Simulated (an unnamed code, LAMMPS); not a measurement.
# Aqueous K+ and formate, 1.1 mol of salt per kg of water at 300 K (152 atoms): cost and accuracy of settings, part 3 of 3

Aim: see how far forces, energy, pressure and gap of aqueous K+ and formate, 1.1 mol of salt per kg of water at 300 K (152 atoms) move when the settings change, and what each change costs. A setting counts as converged where the r.m.s. difference of forces stays under 1 % of the r.m.s. force.

unnamed code; Kohn-Sham DFT, PBE+D4, PAW (set soft_2), plane waves.

The cell: 51 O, 1 C, 99 H and 1 K. The network of contacts between molecules at the start is that of the classical potential that made the cell. The density was typed from a rule of thumb and may lie off the real one at this temperature. Sampling is at Γ alone, for a cell whose shortest periodic width is 12 Å.

So far. Step 6 (Functional r2SCAN+D4 (500 eV)): Forces differ from the reference by 263 meV/Å r.m.s., 46 % of their size; the pressure by -2.0 GPa and the gap by +0.61 eV. It took 37 s and 9 cycles; the reference's time can't be set against it, since the two runs asked for unlike analyses. Step 7 (Functional LDA (no dispersion)): Forces differ from the reference by 196 meV/Å r.m.s., 34 % of their size; the pressure by -1.3 GPa and the gap by -0.27 eV.

### 9. What the reference run shows

With the settings judged, the reference run is read for its physics.

Length of the force by element:

| element | coordination | atoms | mean length of the force (eV/Å) | spread | least | most |
| --- | --- | --- | --- | --- | --- | --- |
| C | all | 1 | 4.27 | 0 | 4.27 | 4.27 |
| H | all | 99 | 0.960 | 0.344 | 0.155 | 1.70 |
| K | all | 1 | 0.506 | 0 | 0.506 | 0.506 |
| O | all | 51 | 0.678 | 0.378 | 0.117 | 2.33 |

Intrinsic-atomic-orbital charges by element:

| element | coordination | atoms | mean charge (e) | spread | least | most |
| --- | --- | --- | --- | --- | --- | --- |
| C | all | 1 | 0.401 | 0 | 0.401 | 0.401 |
| H | all | 99 | 0.377 | 0.0293 | 0.108 | 0.406 |
| K | all | 1 | 0.850 | 0 | 0.850 | 0.850 |
| O | all | 51 | -0.757 | 0.0623 | -0.821 | -0.468 |

States in the cell by windows of 1 eV, zero at the Fermi level; the larger projections on atomic orbitals stand beside the total:

| from (eV) | to (eV) | total | O p | H s | O s |
| --- | --- | --- | --- | --- | --- |
| -14 | -13 | 0.0 | 0.0 | 0.0 | 0.0 |
| -13 | -12 | 6.0 | 0.1 | 0.0 | 0.0 |
| -12 | -11 | 2.0 | 0.9 | 0.4 | 0.3 |
| -11 | -10 | 6.0 | 3.7 | 1.7 | 0.1 |
| -10 | -9 | 36.6 | 25.0 | 10.7 | 0.2 |
| -9 | -8 | 54.7 | 37.9 | 15.6 | 0.2 |
| -8 | -7 | 6.7 | 4.5 | 0.9 | 0.4 |
| -7 | -6 | 16.1 | 12.5 | 1.8 | 1.7 |
| -6 | -5 | 38.2 | 30.8 | 3.1 | 3.6 |
| -5 | -4 | 42.3 | 36.7 | 1.8 | 3.1 |
| -4 | -3 | 59.9 | 58.5 | 0.4 | 0.3 |
| -3 | -2 | 45.5 | 44.4 | 0.5 | 0.1 |
| -2 | 1 | 0.0 | 0.0 | 0.0 | 0.0 |
| 1 | 2 | 0.2 | 0.0 | 0.1 | 0.0 |
| 2 | 3 | 3.8 | 0.8 | 1.2 | 0.4 |
| 3 | 4 | 12.0 | 1.0 | 6.8 | 2.0 |
| 4 | 5 | 18.5 | 1.7 | 9.9 | 2.4 |

The curve was stored every 0.10 eV, coarse against its broadening of 0.08 eV, so these counts are rough.

Between -26 and -14 eV lie 102 more states.

The levels nearest the highest filled one (over half full), pooled over k-points and spins:

| level less the highest filled one (eV) | occupation |
| --- | --- |
| -0.410 | 2 |
| -0.383 | 2 |
| -0.309 | 2 |
| -0.176 | 2 |
| -0.102 | 2 |
| 0 | 2 |
| 4.21 | 0 |
| 4.29 | 0 |
| 5.47 | 0 |
| 5.54 | 0 |
| 5.63 | 0 |
| 5.76 | 0 |

Valence density in the ac plane at fractional y = 0.247, with atoms of O and H and K within 0.2 Å of it. It is the smooth field of the valence electrons, not physical close to the nuclei.

Values in e/Å³, 13 rows by 16 columns, each cell a mean:
```
0.0 0.0 0.6 3.9 2.2 0.1 0.0 0.0 0.0 0.0 0.0 0.0 0.0 0.4 1.1 0.3
0.1 0.0 0.2 1.4 0.8 0.1 0.1 0.1 0.0 0.0 0.0 0.0 0.0 0.7 4.3 2.0
0.1 0.0 0.0 0.0 0.3 1.6 3.6 0.8 0.0 0.0 0.1 0.2 0.3 0.6 1.0 0.4
0.0 0.0 0.0 0.0 0.1 0.9 3.0 0.7 0.0 0.0 0.2 2.8 4.1 0.4 0.0 0.0
0.0 0.0 0.2 0.3 0.1 0.1 0.1 0.0 0.0 0.0 0.1 1.0 1.7 0.2 0.0 0.0
0.0 0.2 1.6 1.6 0.2 0.2 0.8 0.3 0.0 0.0 0.0 0.1 0.6 0.7 0.1 0.0
0.0 0.1 0.6 0.4 0.1 1.3 3.8 1.8 0.1 0.0 0.0 0.2 2.9 4.3 0.4 0.0
0.0 0.0 0.1 0.0 0.0 0.4 1.4 0.6 0.0 0.1 0.0 0.1 0.6 0.8 0.1 0.0
0.2 1.0 1.4 0.1 0.0 0.1 0.2 0.1 0.0 0.0 0.0 0.0 0.0 0.0 0.0 0.0
0.7 2.4 2.9 0.2 0.1 0.8 1.1 0.3 0.0 0.0 0.0 0.0 0.0 0.5 0.8 0.2
0.1 0.2 0.2 0.1 0.1 0.3 0.3 0.1 0.1 0.7 0.3 0.0 0.0 0.6 1.1 0.3
0.0 0.0 0.0 0.0 0.0 0.0 0.0 0.0 0.6 4.6 2.0 0.2 0.0 0.0 0.1 0.1
0.0 0.0 0.1 0.3 0.2 0.0 0.0 0.0 0.1 0.8 0.4 0.1 0.0 0.0 0.0 0.0
```
Columns run along a (11.5 Å), rows up along c (11.5 Å). Atoms in or near the plane, at fractional coordinates: O at (0.40, 0.76), H at (0.32, 0.79), H at (0.04, 0.27), O at (0.81, 0.49), H at (0.13, 0.53), O at (0.75, 0.71), O at (0.23, 0.94), H at (0.35, 0.24), O at (0.60, 0.11), O at (0.91, 0.87), H at (0.87, 0.95), H at (0.85, 0.81), K at (0.40, 0.48).

Electrostatic potential energy in the ac plane at fractional y = 0.247, with atoms of O and H and K within 0.2 Å of it. With pseudopotentials it is smooth inside the atoms' cores, unlike the true potential.

Ten even steps from '0' (-41 eV) to '9' (6 eV), each cell a mean:
```
99998721389999999999999999853799
99999710179999999999999999841479
99999964699999999999999999960018
99999999988999999999999999851038
99999999841423799999999999614789
99999999975200399999988657878999
99999999999733799999995002899999
99999999999999999999996103899999
99999999999999999999999734899999
99998558999988899999999866899999
99863226998754689999999987689999
99863679997300168999999961038999
99998999997200058999999850028999
99999999998532479999999886579999
99999999999888899999999999999999
99977999999999999999999999999999
75410499999888999999999999999999
51211499996357999999999999867898
87877899996258999999999999712589
99999999999899999998999999876799
99999999999999999831389999999999
99999999999999999610167899999999
99999999999999999975688999999999
99999888999999999999999999988999
```
Columns run along a (11.5 Å; values clipped at the 3rd and 97th percentile), rows up along c (11.5 Å). Atoms in or near the plane, at fractional coordinates: O at (0.40, 0.76), H at (0.32, 0.79), H at (0.04, 0.27), O at (0.81, 0.49), H at (0.13, 0.53), O at (0.75, 0.71), O at (0.23, 0.94), H at (0.35, 0.24), O at (0.60, 0.11), O at (0.91, 0.87), H at (0.87, 0.95), H at (0.85, 0.81), K at (0.40, 0.48).

Mean intrinsic-atomic-orbital charges: C +0.40, H +0.38, K +0.85, O -0.76 e.

### 10. Local order

These statistics describe the geometry on which the runs were made.

Density 1.05 g/cm³, 10.06 Å³ an atom.

g(r), total and by pair (bins of 0.2 Å):

| r (Å) | total | H-H | H-O | H-C | H-K | O-O | O-C |
| --- | --- | --- | --- | --- | --- | --- | --- |
| 0.90 | 2.66 | 0.00 | 6.10 | 0.00 | 0.00 | 0.00 | 0.00 |
| 1.10 | 2.54 | 0.00 | 5.75 | 4.45 | 0.00 | 0.00 | 0.00 |
| 1.30 | 0.07 | 0.00 | 0.00 | 0.00 | 0.00 | 0.00 | 15.30 |
| 1.50 | 0.07 | 0.00 | 0.15 | 0.00 | 0.00 | 0.00 | 0.00 |
| 1.70 | 1.59 | 2.40 | 1.31 | 0.00 | 0.00 | 0.00 | 0.00 |
| 1.90 | 0.65 | 0.37 | 1.14 | 0.00 | 0.00 | 0.00 | 0.00 |
| 2.10 | 0.60 | 0.91 | 0.50 | 0.00 | 0.00 | 0.00 | 0.00 |
| 2.30 | 0.56 | 1.15 | 0.14 | 1.09 | 0.00 | 0.09 | 0.00 |
| 2.50 | 0.77 | 1.39 | 0.29 | 2.97 | 0.00 | 0.28 | 0.00 |
| 2.70 | 0.85 | 0.82 | 0.35 | 1.69 | 0.89 | 2.81 | 0.00 |
| 2.90 | 0.97 | 0.75 | 0.92 | 0.77 | 0.72 | 1.90 | 0.00 |
| 3.10 | 1.06 | 0.93 | 1.26 | 0.65 | 1.24 | 0.88 | 1.19 |
| 3.30 | 1.14 | 0.79 | 1.58 | 0.00 | 1.72 | 0.72 | 2.10 |
| 3.50 | 1.04 | 0.84 | 1.28 | 1.00 | 2.52 | 0.73 | 1.97 |
| 3.70 | 1.19 | 1.18 | 1.23 | 0.43 | 2.26 | 1.06 | 2.58 |
| 3.90 | 1.13 | 1.29 | 0.99 | 2.40 | 0.79 | 1.04 | 0.00 |
| 4.10 | 1.07 | 1.25 | 0.96 | 0.36 | 0.00 | 1.01 | 0.00 |
| 4.30 | 0.98 | 0.98 | 0.96 | 1.00 | 1.30 | 1.04 | 0.00 |
| 4.50 | 1.00 | 1.01 | 0.89 | 1.54 | 1.20 | 1.30 | 1.18 |
| 4.70 | 1.01 | 0.99 | 1.04 | 0.27 | 0.56 | 1.04 | 1.60 |
| 4.90 | 0.96 | 0.94 | 0.99 | 1.02 | 0.51 | 0.95 | 1.46 |
| 5.10 | 0.95 | 0.93 | 0.96 | 0.70 | 0.70 | 1.04 | 1.40 |
| 5.30 | 0.95 | 0.95 | 0.99 | 1.75 | 0.86 | 0.77 | 0.44 |
| 5.50 | 0.96 | 0.93 | 1.02 | 1.62 | 0.82 | 0.79 | 1.19 |
| 5.70 | 1.04 | 1.05 | 1.03 | 1.53 | 0.95 | 1.06 | 0.74 |

Bonds by pair of elements; cutoffs follow the first minimum of g(r), held within bounds set by covalent radii, and pairs that aren't listed don't count as bonded:

| pair A-B | cutoff (Å) | bonds | mean length (Å) | spread (Å) | shortest (Å) | B about A | A about B |
| --- | --- | --- | --- | --- | --- | --- | --- |
| H-O | 1.21 | 98 | 1 | 0 | 1 | 0.99 | 1.92 |
| H-C | 1.34 | 1 | 1.15 | 0 | 1.15 | 0.01 | 1 |
| O-C | 1.68 | 2 | 1.26 | 0.014 | 1.25 | 0.039 | 2 |
| O-K | 3.15 | 6 | 2.83 | 0.122 | 2.62 | 0.118 | 6 |

The cutoff for O-K falls short of the minimum of g(r), so counts run low and odd coordinations can be artefacts.

How many atoms have how many bonded neighbours:

| element | mean | 1 | 2 | 3 | 6 |
| --- | --- | --- | --- | --- | --- |
| C | 3 | 0 | 0 | 1 | 0 |
| H | 1 | 99 | 0 | 0 | 0 |
| K | 6 | 0 | 0 | 0 | 1 |
| O | 2.08 | 2 | 43 | 6 | 0 |

Bond angles, per cent of each kind in bins of 5°:

| angle (°) | H-O-H | O-K-O | H-O-K |
| --- | --- | --- | --- |
| 60–65 | 0.0 | 13.3 | 0.0 |
| 65–70 | 0.0 | 0.0 | 8.3 |
| 70–75 | 0.0 | 0.0 | 0.0 |
| 75–80 | 0.0 | 26.7 | 0.0 |
| 80–85 | 0.0 | 6.7 | 0.0 |
| 85–90 | 0.0 | 6.7 | 0.0 |
| 90–95 | 0.0 | 0.0 | 8.3 |
| 95–100 | 0.0 | 0.0 | 8.3 |
| 100–105 | 0.0 | 0.0 | 0.0 |
| 105–110 | 100.0 | 0.0 | 0.0 |
| 110–115 | 0.0 | 13.3 | 41.7 |
| 115–120 | 0.0 | 6.7 | 0.0 |
| 120–125 | 0.0 | 0.0 | 16.7 |
| 125–130 | 0.0 | 0.0 | 0.0 |
| 130–135 | 0.0 | 0.0 | 8.3 |
| 135–140 | 0.0 | 6.7 | 0.0 |
| 140–145 | 0.0 | 6.7 | 0.0 |
| 145–150 | 0.0 | 0.0 | 0.0 |
| 150–155 | 0.0 | 6.7 | 8.3 |
| 155–160 | 0.0 | 0.0 | 0.0 |
| 160–165 | 0.0 | 6.7 | 0.0 |

Bond angles (no mean is given where the spread exceeds 20°):

| angle | count | mean (°) | spread (°) |
| --- | --- | --- | --- |
| H-O-H | 49 | 110 | 0 |
| O-K-O | 15 | - | - |
| H-O-K | 12 | - | - |
| H-C-O | 2 | 112 | 2.6 |
| O-C-O | 1 | 135 | 0 |

Hydrogen bonds between water molecules (O–O under 3.5 Å, H–O···O angle under 30°):

| hydrogen bonds to other water | molecules |
| --- | --- |
| 0 | 0 |
| 1 | 2 |
| 2 | 8 |
| 3 | 17 |
| 4 | 15 |
| 5 | 7 |

First shells of the ions:

| ion | count | shell | mean number |
| --- | --- | --- | --- |
| K | 1 | water O within 3.6 A | 7 |

Bond length by coordination (bonds to H left out):

| element | coordination | atoms | mean bond length (Å) |
| --- | --- | --- | --- |
| O | 1 | 2 | 1.26 |
| O | 3 | 6 | 2.83 |

The 49 water molecules hold 3.35 hydrogen bonds each to other water on average, with a mean O–O distance of 2.87 Å. Ion shells in this frame: K 7.0 (water O within 3.6 Å).

The surroundings of C2, which bears the longest force, nearest first, numbered as they follow in the input and with coordinates relative to it.

| atom | x | y | z | distance (Å) | bonds | intrinsic-atomic-orbital charge (e) | Fx | Fy | Fz (eV/Å) |
| --- | --- | --- | --- | --- | --- | --- | --- | --- | --- |
| C2 | 0.00 | 0.00 | 0.00 | 0.00 | 3 | 0.40 | -4.16 | -0.95 | -0.19 |
| H4 | -0.87 | -0.70 | -0.28 | 1.15 | 1 | 0.11 | 0.81 | 0.10 | 0.30 |
| O3 | 1.06 | -0.19 | -0.64 | 1.25 | 1 | -0.47 | 0.45 | 0.79 | 1.02 |
| O1 | -0.42 | 0.91 | 0.79 | 1.28 | 1 | -0.48 | 2.23 | -0.52 | -0.47 |
| H16 | 2.04 | 1.10 | -0.60 | 2.40 | 1 | 0.35 | 0.86 | 0.06 | -0.04 |
| H33 | 0.86 | -1.21 | -1.94 | 2.44 | 1 | 0.36 | 0.62 | -0.66 | -0.47 |
| H136 | -1.81 | 1.50 | 0.96 | 2.53 | 1 | 0.37 | -0.62 | -0.22 | -0.01 |
| H121 | 0.29 | 2.43 | 0.71 | 2.55 | 1 | 0.36 | 0.81 | 0.52 | -0.11 |

The column of bonds counts only the pairs H-O within 1.21 Å, H-C within 1.34 Å, O-C within 1.68 Å, O-K within 3.15 Å; other neighbours, such as metal atoms beside each other in a compound, aren't counted, and periodic images can show an atom twice.

### 11. Results

- free energy per atom: -212.6553 eV/atom
- pressure: -2.2 GPa
- r.m.s. force component: 0.5777 eV/Å
- gap (highest filled to lowest empty level): 4.206 eV
- wall time of the 5 DFT runs: 2.3 min

**Reading.** No finished run tests a higher cutoff or a denser k-mesh on its own, so convergence there is open. Of the numerical variants, cutoff 350 eV (1.9 %) lies over 1 %. Among the changes of functional, dispersion, potentials or spin set against this reference, functional r2SCAN+D4 (500 eV) moves the forces most, by 263 meV/Å r.m.s. (46 %).

In the run with charge +1 (smearing 0.025 eV, spin polarised): the moment of 0.95 μB falls short of a whole electron because smearing spreads the odd electron over both spins. In the reference run: the highest filled and lowest empty levels differ by 4.21 eV (at Γ alone); a semilocal functional tends to put such gaps too low. In a disordered cell it changes from sample to sample and from frame to frame. The 49 water molecules hold 3.35 hydrogen bonds each to other water on average, with a mean O–O distance of 2.87 Å.

**Limits.** The force components of 0.58 eV/Å r.m.s. come partly from thermal motion and partly from the difference between the classical potential and DFT, above all in bond lengths inside molecules. The pressure of -2.2 GPa is that of one thermal frame, in which the classical model's bond lengths enter as well as the volume, without the kinetic term and with the strain of bonds inside molecules. Charged cells carry a uniform neutralising background, with no correction for images.

Measured cost of this study's runs, whether or not they are used above (KH99CO51, 152 atoms), on shared hosts:

| program | run | level | charge | k-mesh | cutoff | hardware | wall time |
| --- | --- | --- | --- | --- | --- | --- | --- |
| unnamed code | SCF and DOS | PBE+D4 | 0 | 1×1×1 | 420 eV | 4 threads of Intel Xeon Platinum 8488C (Sapphire Rapids) | 16 s |
| unnamed code | SCF and DOS | PBE+D4 | 0 | 1×1×1 | 350 eV | 4 threads of Intel Xeon Platinum 8488C (Sapphire Rapids) | 13 s |
| unnamed code | SCF and DOS | PBE+D4, spin-polarised | +1 | 1×1×1 | 420 eV | 4 threads of Intel Xeon Platinum 8488C (Sapphire Rapids) | 55 s |
| unnamed code | SCF and DOS | r2SCAN+D4 | 0 | 1×1×1 | 500 eV | 4 threads of Intel Xeon Platinum 8488C (Sapphire Rapids) | 37 s |
| unnamed code | SCF and DOS | LDA | 0 | 1×1×1 | 420 eV | 4 threads of Intel Xeon Platinum 8488C (Sapphire Rapids) | 13 s |

[Logs are printed without paths, hosts, clocks, repeated set-up lines and the standing remarks that a program may print on its own settings, such as how far it seeks lower states.]

[Hosts, paths, dates, database ids (printed as entryN), source tags and the programs' standing remarks are cut or masked in the printed files.]
